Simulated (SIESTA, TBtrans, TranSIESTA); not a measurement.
# Green-function transport: stilbenedithiolate between two C chains

Which level of theory is enough for the transmission of stilbenedithiolate between two C chains? The current runs along the third cell vector; the first and last atoms are layers of the leads.

Main program and level: SIESTA 5.4.2, TranSIESTA 5.4.2 and TBtrans 5.4.2; PBE, numerical atomic orbitals (DZP), PseudoDojo norm-conserving files converted to PSML; other levels are named step by step, in the first sound run; inputs show where later runs differ.

## 1. Starting point

The cell holds 42 atoms: 30 C, 2 S and 10 H. Cell: a = 11.974 Å, b = 9.311 Å, c = 35.186 Å, α = 90.0°, β = 90.0°, γ = 90.0°. Regions: left electrode layer, 6 atoms (6 C); scattering region, 30 atoms (18 C, 2 S and 10 H); right electrode layer, 6 atoms (6 C). Vacuum lies along a and b. The structure's axis is c.

As a file:

```xyz
42
Lattice="11.9744 0.0000 0.0000 0.0000 9.3112 0.0000 0.0000 0.0000 35.1859" Properties=species:S:1:pos:R:3
C     5.9872    4.6556    0.6400
C     5.9872    4.6556    1.9200
C     5.9872    4.6556    3.2000
C     5.9872    4.6556    4.4800
C     5.9872    4.6556    5.7600
C     5.9872    4.6556    7.0400
C     5.9872    4.6556    8.3200
C     5.9872    4.6556    9.6000
S     5.4254    4.0725   11.1514
C     5.4932    4.1725   12.9258
H     7.6481    4.3392   13.0312
H     3.3518    4.0154   13.1727
C     6.7158    4.2962   13.5885
C     4.3138    4.1150   13.6701
C     6.7575    4.3670   14.9856
C     4.3560    4.1870   15.0666
H     7.7216    4.4833   15.4748
H     3.4225    4.1419   15.6234
C     5.5788    4.3010   15.7389
C     5.5767    4.4025   17.2049
H     7.3156    3.2500   17.5686
H     4.7595    4.9797   17.6307
C     6.4987    3.8278   17.9945
C     6.4967    3.9293   19.4605
H     8.6538    4.0750   19.5771
H     4.3545    3.7407   19.7244
C     7.7197    4.0374   20.1333
C     5.3179    3.8631   20.2136
C     7.7617    4.1085   21.5298
C     5.3592    3.9335   21.6107
H     8.7244    4.1972   22.0279
H     4.4283    3.8732   22.1687
C     6.5811    4.0649   22.2733
S     6.6500    4.1459   24.0486
C     5.9872    4.6556   25.5859
C     5.9872    4.6556   26.8659
C     5.9872    4.6556   28.1459
C     5.9872    4.6556   29.4259
C     5.9872    4.6556   30.7059
C     5.9872    4.6556   31.9859
C     5.9872    4.6556   33.2659
C     5.9872    4.6556   34.5459
```

## 2. One principal layer of the lead

First the electrode alone: a periodic run of one principal layer, saved for the self-energies. Its Fermi level is the reference for all that follows.

Input file ELEC.fdf:

```
SystemLabel ELEC
NumberOfAtoms 6
NumberOfSpecies 3
%block ChemicalSpeciesLabel
  1 6 C
  2 16 S
  3 1 H
%endblock ChemicalSpeciesLabel
LatticeConstant 1.0 Ang
%block LatticeVectors
  11.974378 0.000000 0.000000
  0.000000 9.311246 0.000000
  0.000000 0.000000 7.680000
%endblock LatticeVectors
AtomicCoordinatesFormat Ang
%block AtomicCoordinatesAndAtomicSpecies
  5.987189 4.655623 0.640000 1
  5.987189 4.655623 1.920000 1
  5.987189 4.655623 3.200000 1
  5.987189 4.655623 4.480000 1
  5.987189 4.655623 5.760000 1
  5.987189 4.655623 7.040000 1
%endblock AtomicCoordinatesAndAtomicSpecies
XC.Functional GGA
XC.Authors PBE
PAO.BasisSize DZP
PAO.EnergyShift 0.01 Ry
PAO.SplitNorm 0.15
Mesh.Cutoff 250 Ry
ElectronicTemperature 300 K
Spin non-polarized
MaxSCFIterations 200
SCF.MustConverge true
SCF.DM.Tolerance 0.0001
SCF.H.Tolerance 0.001 eV
SCF.Mixer.Method Pulay
SCF.Mixer.Weight 0.1
SCF.Mixer.History 10
WriteMullikenPop 1
%block kgrid.MonkhorstPack
  1 0 0 0.0
  0 1 0 0.0
  0 0 40 0.0
%endblock kgrid.MonkhorstPack
Diag.ParallelOverK true
TS.HS.Save true
```

The run is started by

```sh
$ OMP_NUM_THREADS=1 mpirun -n 2 siesta ELEC.fdf > dzp.lead.out
```

The log of the run:

```text
[set-up: chosen lines alone; mixer, timer, moment and ruler lines and repeats of a warning are left out throughout]
                           *  WELCOME TO SIESTA  *
reinit: Reading from file ELEC.fdf
reinit: System Label: ELEC
%block PAO.Basis                 # Define Basis set
# WARNING: This information might be incomplete!
C                     2                    # Species label, number of l-shells
 n=2   0   2                         # n, l, Nzeta
   4.484      3.048
   1.000      1.000
 n=2   1   2 P   1                   # n, l, Nzeta, Polarization, NzetaPol
   5.436      3.692
   1.000      1.000
S                     2                    # Species label, number of l-shells
 n=3   0   2                         # n, l, Nzeta
   4.449      3.085
   1.000      1.000
 n=3   1   2 P   1                   # n, l, Nzeta, Polarization, NzetaPol
   5.501      3.851
   1.000      1.000
H                     1                    # Species label, number of l-shells
 n=1   0   2 P   1                   # n, l, Nzeta, Polarization, NzetaPol
   5.233      3.529
   1.000      1.000
%endblock PAO.Basis
siesta: System type = chain
initatomlists: Number of atoms, orbitals, and projectors:      6    78    48
redata: Spin configuration                          = none
redata: Mesh Cutoff                                 =   250.0000 Ry
redata: Max. number of SCF Iter                     =      200
Total number of electrons:    24.000000
siesta: k-grid: Number of k-points = 21
Attempting to read DM from file... Failed...
InitMesh: MESH = 120 x 90 x 80 = 864000
InitMesh: Mesh cutoff (required, used) =   250.000   258.209 Ry
[...]
iscf     Eharris(eV)        E_KS(eV)     FreeEng(eV)     dDmax    Ef(eV) dHmax(eV)
   scf:    1     -981.217884     -973.692768     -973.696453  1.930717 -6.344980  3.833906
   scf:    2     -973.997893     -973.847386     -973.851071  0.010754 -6.101370  3.258448
   scf:    3     -974.534932     -974.262692     -974.266372  0.067549 -4.758648  0.082449
   scf:    4     -974.116295     -974.200585     -974.204268  0.031307 -5.415578  1.288339
   scf:    5     -974.304426     -974.263118     -974.266799  0.028345 -4.835402  0.020257
   scf:    6     -974.263131     -974.263125     -974.266805  0.000113 -4.832021  0.013970
mix: Pulay -- inversion failed, > SVD [rank/size] 2 / 5
   scf:    7     -974.263136     -974.263132     -974.266812  0.000325 -4.825581  0.000212
   scf:    8     -974.263132     -974.263132     -974.266812  0.000006 -4.825633  0.000147
SCF Convergence by DM+H criterion
max |DM_out - DM_in|         :     0.0000058666
max |H_out - H_in|      (eV) :     0.0001469137
SCF cycle converged after 8 iterations
[...]
siesta: E_KS(eV) =             -974.2631
[...]
Max    0.004487    constrained
[...]
siesta: Final energy (eV):
siesta:  Band Struct. =    -314.374352
siesta:       Kinetic =     656.707700
siesta:       Hartree =    1468.600569
siesta:         Edftu =       0.000000
siesta:       Eso     =       0.000000
siesta:    Ext. field =       0.000000
siesta:         Exch. =    -314.771130
siesta:         Corr. =     -28.551897
siesta:     Bulk bias =       0.000000
siesta:   Exch.-corr. =    -343.323027
siesta:  Ion-electron =   -3534.724143
siesta:       Ion-ion =     778.475768
siesta:       Ekinion =       0.000000
siesta: D3 dispersion =       0.000000
siesta:         Total =    -974.263132
siesta:         Fermi =      -4.825633
[...]
WARNING: BASIS_ENTHALPY and BASIS_HARRIS_ENTHALPY files are deprecated. They will be removed in future releases.
[...]
Mulliken Atomic Populations:
Atom #   charge [q] valence [e]  Species
     1     0.000024    3.999976  C
     2    -0.000048    4.000048  C
     3     0.000024    3.999976  C
     4     0.000024    3.999976  C
     5    -0.000048    4.000048  C
     6     0.000024    3.999976  C
--------------------
 Total     0.000000
[...]
Job completed
Job completed
```

Elapsed: 4.8 s, on 2 MPI ranks of Arm Neoverse V1, shared host; peak memory 0.44 GiB.

This step gave:

| Property | Result |
| --- | --- |
| free energy | -974.2668 eV |
| Fermi energy | -4.826 eV |
| orbitals | 78 |
| largest coupling past the next principal layer | 0 eV |

SIESTA lists orbital radii in bohr. The longest on the lead's atoms, 5.44 bohr, is 2.88 Å, so two such orbitals overlap up to 5.75 Å; the nearest atoms of layers two apart are 8.96 Å apart. The projectors of the pseudopotentials let the Hamiltonian reach a little farther than the overlap.

A principal layer may touch only the next one. The stored Hamiltonian has no element past the next layer.

## 3. Self-consistent junction, 0 V, case PBE, DZP

This step: PBE, numerical atomic orbitals (DZP), PseudoDojo norm-conserving files converted to PSML; open system by non-equilibrium Green functions (TranSIESTA 5.4.2).

The scattering region is made self-consistent with the leads attached; the density comes from a contour in the complex plane, and the charge is free to flow in or out.

Input file DEV.fdf:

```
SystemLabel DEV
NumberOfAtoms 42
NumberOfSpecies 3
%block ChemicalSpeciesLabel
  1 6 C
  2 16 S
  3 1 H
%endblock ChemicalSpeciesLabel
LatticeConstant 1.0 Ang
%block LatticeVectors
  11.974378 0.000000 0.000000
  0.000000 9.311246 0.000000
  0.000000 0.000000 35.185890
%endblock LatticeVectors
AtomicCoordinatesFormat Ang
%block AtomicCoordinatesAndAtomicSpecies
  5.987189 4.655623 0.640000 1
  5.987189 4.655623 1.920000 1
  5.987189 4.655623 3.200000 1
  5.987189 4.655623 4.480000 1
  5.987189 4.655623 5.760000 1
  5.987189 4.655623 7.040000 1
  5.987189 4.655623 8.320000 1
  5.987189 4.655623 9.600000 1
  5.425387 4.072545 11.151418 2
  5.493196 4.172530 12.925766 1
  7.648137 4.339167 13.031199 3
  3.351806 4.015386 13.172733 3
  6.715841 4.296193 13.588532 1
  4.313808 4.114984 13.670142 1
  6.757464 4.367049 14.985580 1
  4.355990 4.187022 15.066626 1
  7.721579 4.483346 15.474788 3
  3.422513 4.141929 15.623378 3
  5.578767 4.300987 15.738896 1
  5.576734 4.402470 17.204891 1
  7.315645 3.250000 17.568635 3
  4.759476 4.979668 17.630708 3
  6.498747 3.827812 17.994461 1
  6.496661 3.929284 19.460467 1
  8.653821 4.075040 19.577103 3
  4.354455 3.740674 19.724411 3
  7.719670 4.037420 20.133280 1
  5.317852 3.863065 20.213591 1
  7.761675 4.108465 21.529827 1
  5.359232 3.933502 21.610675 1
  8.724378 4.197209 22.027930 3
  4.428283 3.873244 22.168679 3
  6.581135 4.064915 22.273311 1
  6.650026 4.145853 24.048593 2
  5.987189 4.655623 25.585890 1
  5.987189 4.655623 26.865890 1
  5.987189 4.655623 28.145890 1
  5.987189 4.655623 29.425890 1
  5.987189 4.655623 30.705890 1
  5.987189 4.655623 31.985890 1
  5.987189 4.655623 33.265890 1
  5.987189 4.655623 34.545890 1
%endblock AtomicCoordinatesAndAtomicSpecies
XC.Functional GGA
XC.Authors PBE
PAO.BasisSize DZP
PAO.EnergyShift 0.01 Ry
PAO.SplitNorm 0.15
Mesh.Cutoff 250 Ry
ElectronicTemperature 300 K
Spin non-polarized
MaxSCFIterations 200
SCF.MustConverge true
SCF.DM.Tolerance 0.002
SCF.H.Tolerance 0.03 eV
TS.SCF.DM.Tolerance 0.0001
TS.SCF.H.Tolerance 2.205e-04 Ry
SCF.Mixer.Method Pulay
SCF.Mixer.Weight 0.1
SCF.Mixer.History 10
WriteMullikenPop 1
%block kgrid.MonkhorstPack
  1 0 0 0.0
  0 1 0 0.0
  0 0 5 0.0
%endblock kgrid.MonkhorstPack
%block TS.Elecs
  Left
  Right
%endblock TS.Elecs
%block TS.Elec.Left
  HS ELEC.TSHS
  chemical-potential Left
  semi-inf-direction -A3
  electrode-position 1
  bulk true
  Eta 0.0001 eV
  Out-of-core true
  tbt.Out-of-core false
%endblock TS.Elec.Left
%block TS.Elec.Right
  HS ELEC.TSHS
  chemical-potential Right
  semi-inf-direction +A3
  electrode-position end -1
  bulk true
  Eta 0.0001 eV
  Out-of-core true
  tbt.Out-of-core false
%endblock TS.Elec.Right
%block TS.ChemPots
  Left
  Right
%endblock TS.ChemPots
%block TS.ChemPot.Left
  mu V/2
  contour.eq
    begin
      C-Left
      T-Left
    end
%endblock TS.ChemPot.Left
%block TS.Contour.C-Left
  part circle
  from -40.0 eV + V/2 to -10 kT + V/2
  points 25
  method g-legendre
%endblock TS.Contour.C-Left
%block TS.Contour.T-Left
  part tail
  from prev to inf
  points 10
  method g-fermi
%endblock TS.Contour.T-Left
%block TS.ChemPot.Right
  mu -V/2
  contour.eq
    begin
      C-Right
      T-Right
    end
%endblock TS.ChemPot.Right
%block TS.Contour.C-Right
  part circle
  from -40.0 eV - V/2 to -10 kT - V/2
  points 25
  method g-legendre
%endblock TS.Contour.C-Right
%block TS.Contour.T-Right
  part tail
  from prev to inf
  points 10
  method g-fermi
%endblock TS.Contour.T-Right
TS.Elecs.Neglect.Principal true
TS.Contours.Eq.Pole 2.5 eV
%block TS.Contours.nEq
  neq
%endblock TS.Contours.nEq
%block TS.Contour.nEq.neq
  part line
  from -|V|/2 - 5 kT to |V|/2 + 5 kT
  delta 0.02 eV
  method mid-rule
%endblock TS.Contour.nEq.neq
SaveElectrostaticPotential true
DM.UseSaveDM true
SolutionMethod transiesta
TS.Voltage 0 eV
TS.SCF.dQ.Converge false
TS.Contours.nEq.Eta 0.005 eV
```

The run is started by

```sh
$ OMP_NUM_THREADS=1 mpirun -n 2 siesta DEV.fdf > dzp.scf0.out
```

The log of the run:

```text
[set-up: chosen lines alone; mixer, timer, moment and ruler lines and repeats of a warning are left out throughout]
                           *  WELCOME TO SIESTA  *
reinit: Reading from file DEV.fdf
reinit: System Label: DEV
# WARNING: This information might be incomplete!
siesta: System type = chain
initatomlists: Number of atoms, orbitals, and projectors:     42   466   326
redata: Spin configuration                          = none
redata: Mesh Cutoff                                 =   250.0000 Ry
redata: Max. number of SCF Iter                     =      200
Total number of electrons:   142.000000
siesta: k-grid: Number of k-points = 3
ts: Voltage                                         =    0.0000 Volts
ts: Electronic temperature                          =  300.000000 K
ts: Solution method                                 =    BTD
ts:           >> Electrodes <<
ts: >> Left
ts:   Semi-infinite direction for electrode         = negative wrt. E3
ts:   Chemical shift                                =    0.000000 eV
ts:   Electronic temperature                        =  300.000000 K
ts:   Bulk H, S in electrode region                 =    T
ts: >> Right
ts:   Semi-infinite direction for electrode         = positive wrt. E3
ts:   Chemical shift                                =    0.000000 eV
ts:   Electronic temperature                        =  300.000000 K
ts:   Bulk H, S in electrode region                 =    T
ts:            >> Residual contour <<
ts:    Number of poles                              =   16
ts:          >> Equilibrium contour <<
 Left principal cell is perfect!
 Right principal cell is perfect!
Attempting to read DM, EDM from TSDE file... Failed...
Attempting to read DM from file... Failed...
transiesta: Initialization run using siesta
InitMesh: MESH = 120 x 90 x 360 = 3888000
InitMesh: Mesh cutoff (required, used) =   250.000   258.209 Ry
[...]
iscf     Eharris(eV)        E_KS(eV)     FreeEng(eV)     dDmax    Ef(eV) dHmax(eV)
   scf:    1    -5609.067229    -5617.891427    -5617.891428  1.933346 -5.637235 17.323913
   scf:    2    -5640.660368    -5634.637598    -5634.637598  0.218242 -5.886298  5.863406
   scf:    3    -5637.672951    -5636.236834    -5636.236834  0.024814 -5.717570  4.281921
   scf:    4    -5640.179154    -5638.728727    -5638.728727  0.074169 -5.205066  1.697366
   scf:    5    -5639.396752    -5639.126298    -5639.126299  0.037119 -4.924965  1.193166
   scf:    6    -5639.264411    -5639.203094    -5639.203095  0.011246 -4.813231  0.714272
   scf:    7    -5639.296610    -5639.261749    -5639.261749  0.011590 -4.697225  0.221872
   scf:    8    -5639.272595    -5639.269010    -5639.269010  0.002621 -4.700228  0.159731
   scf:    9    -5639.273628    -5639.271658    -5639.271658  0.001918 -4.694628  0.068857
   scf:   10    -5639.272869    -5639.272382    -5639.272382  0.001530 -4.701256  0.053416
   scf:   11    -5639.272906    -5639.272711    -5639.272712  0.001214 -4.702255  0.013085
SCF Convergence by DM+H criterion
max |DM_out - DM_in|         :     0.0012144371
max |H_out - H_in|      (eV) :     0.0130851172
SCF cycle converged after 11 iterations
[...]
*  WELCOME TO TRANSIESTA  *
[...]
transiesta: Charge distribution, target =    142.00000
Total charge                  [Q]  :    142.00000
Device                        [D]  :     92.22392
Left                          [E1] :    22.50328
Left                 / device [C1] :     1.58929
Right                         [E2] :    22.50231
Right                / device [C2] :     1.58834
Other                         [O]  :      1.59285
Excess charge                [dQ]  : -3.41061E-13
ts-q:         D        E1        C1        E2        C2         dQ
ts-q:    92.621    22.503     1.494    22.502     1.493  0.207E+00
[...]
iscf     Eharris(eV)        E_KS(eV)     FreeEng(eV)     dDmax    Ef(eV) dHmax(eV)
ts-scf:    1    -6876.879477    -6873.779245    -6873.779245  0.247910 -4.702255  1.929157
ts-q:    92.112    22.503     1.422    22.502     1.421 -0.448E+00
ts-scf:    2    -6849.963662    -6862.666190    -6862.666190  0.227660 -4.702255  2.800359
ts-q:    92.313    22.503     1.552    22.502     1.551  0.136E-01
ts-scf:    3    -6879.671324    -6871.330248    -6871.330248  0.193620 -4.702255  0.264953
ts-q:    92.243    22.503     1.566    22.502     1.565 -0.273E-01
ts-scf:    4    -6869.960437    -6870.665660    -6870.665660  0.044309 -4.702255  0.188262
ts-q:    92.282    22.503     1.570    22.502     1.570  0.203E-01
ts-scf:    5    -6871.868119    -6871.255873    -6871.255873  0.012513 -4.702255  0.143871
ts-q:    92.229    22.503     1.572    22.502     1.569 -0.321E-01
ts-scf:    6    -6869.623399    -6870.459234    -6870.459234  0.028208 -4.702255  0.280447
ts-q:    92.209    22.503     1.571    22.502     1.570 -0.512E-01
ts-scf:    7    -6869.824033    -6870.147825    -6870.147825  0.013167 -4.702255  0.355450
ts-q:    92.235    22.503     1.572    22.502     1.571 -0.233E-01
ts-scf:    8    -6870.991401    -6870.562864    -6870.562864  0.013442 -4.702255  0.167228
ts-q:    92.246    22.503     1.572    22.502     1.571 -0.119E-01
ts-scf:    9    -6870.895327    -6870.726067    -6870.726067  0.004476 -4.702255  0.087804
ts-q:    92.267    22.503     1.572    22.502     1.571  0.899E-02
ts-scf:   10    -6871.336226    -6871.025948    -6871.025948  0.010224 -4.702255  0.058909
ts-q:    92.265    22.503     1.572    22.502     1.571  0.681E-02
ts-scf:   11    -6870.968657    -6870.997927    -6870.997927  0.001496 -4.702255  0.041760
ts-q:    92.260    22.503     1.572    22.502     1.571  0.205E-02
ts-scf:   12    -6870.857025    -6870.928861    -6870.928861  0.002246 -4.702255  0.009696
ts-q:    92.258    22.503     1.572    22.502     1.571 -0.503E-03
ts-scf:   13    -6870.853040    -6870.891685    -6870.891685  0.001230 -4.702255  0.007437
ts-q:    92.259    22.503     1.572    22.502     1.571  0.611E-03
ts-scf:   14    -6870.925554    -6870.908306    -6870.908306  0.000463 -4.702255  0.000273
ts-q:    92.259    22.503     1.572    22.502     1.571  0.740E-03
ts-scf:   15    -6870.912450    -6870.910341    -6870.910341  0.000052 -4.702255  0.000681
SCF Convergence by DM+H criterion
max |DM_out - DM_in|         :     0.0000517157
max |H_out - H_in|      (eV) :     0.0006811664
     Q(TS) - Q(dev)          :     0.0007397234
SCF cycle converged after 15 iterations
[...]
siesta: E_KS(eV) =            -5639.7569
[...]
Max    3.734602    constrained
[...]
Max    3.734602    constrained
[...]
transiesta: Charge distribution, target =    142.00000
Total charge                  [Q]  :    142.00074
Device                        [D]  :     92.25880
Left                          [E1] :    22.50328
Left                 / device [C1] :     1.57219
Right                         [E2] :    22.50231
Right                / device [C2] :     1.57130
Other                         [O]  :      1.59285
Excess charge                [dQ]  :  7.39723E-04
[...]
siesta: Final energy (eV):
siesta:  Band Struct. =   -1878.938270
siesta:       Kinetic =    3663.532099
siesta:       Hartree =   10191.887454
siesta:         Edftu =       0.000000
siesta:       Eso     =       0.000000
siesta:    Ext. field =       0.000000
siesta:         Exch. =   -1825.784045
siesta:         Corr. =    -168.012581
siesta:     Bulk bias =       0.000000
siesta:   Exch.-corr. =   -1993.796627
siesta:  Ion-electron =  -23757.338307
siesta:       Ion-ion =    6255.958481
siesta:       Ekinion =       0.000000
siesta: D3 dispersion =       0.000000
siesta:         Total =   -5639.756900
ts:         E-dN  =       0.000000
ts:     Band Stru =   -1284.621815
ts:       Kinetic =    2370.480435
ts:      Ion-elec =  -23695.440085
ts:         Total =   -6870.910341
siesta:         Fermi =      -4.702255
[...]
WARNING: BASIS_ENTHALPY and BASIS_HARRIS_ENTHALPY files are deprecated. They will be removed in future releases.
[...]
dhscf: Vacuum level (max, mean) =   -0.034758   -0.600694 eV
[...]
Job completed
Job completed
```

The job ended after 61 s (2 MPI ranks; peak memory 0.91 GiB).

Numbers from this step:

```yaml
orbitals: 466
excess_charge_of_the_open_region: 7.40e-4 e
```

The open region is not held to a fixed charge; it ends 7.4e-4 electron over neutrality, which is small. The largest force on an atom between the electrode layers and over 3 Å from them is 4.8 eV/Å, so this geometry lies far from its minimum at this level.

(Continued in part 2 of 4.)

[Logs are printed without paths, hosts, clocks, repeated set-up lines and the standing remarks that a program may print on its own settings, such as how far it seeks lower states.]

[Hosts, paths, dates, database ids (printed as entryN), source tags and the programs' standing remarks are cut or masked in the printed files.]

[The hand estimate by Mott's formula is printed only where it lies within 25 % of the full integral.]
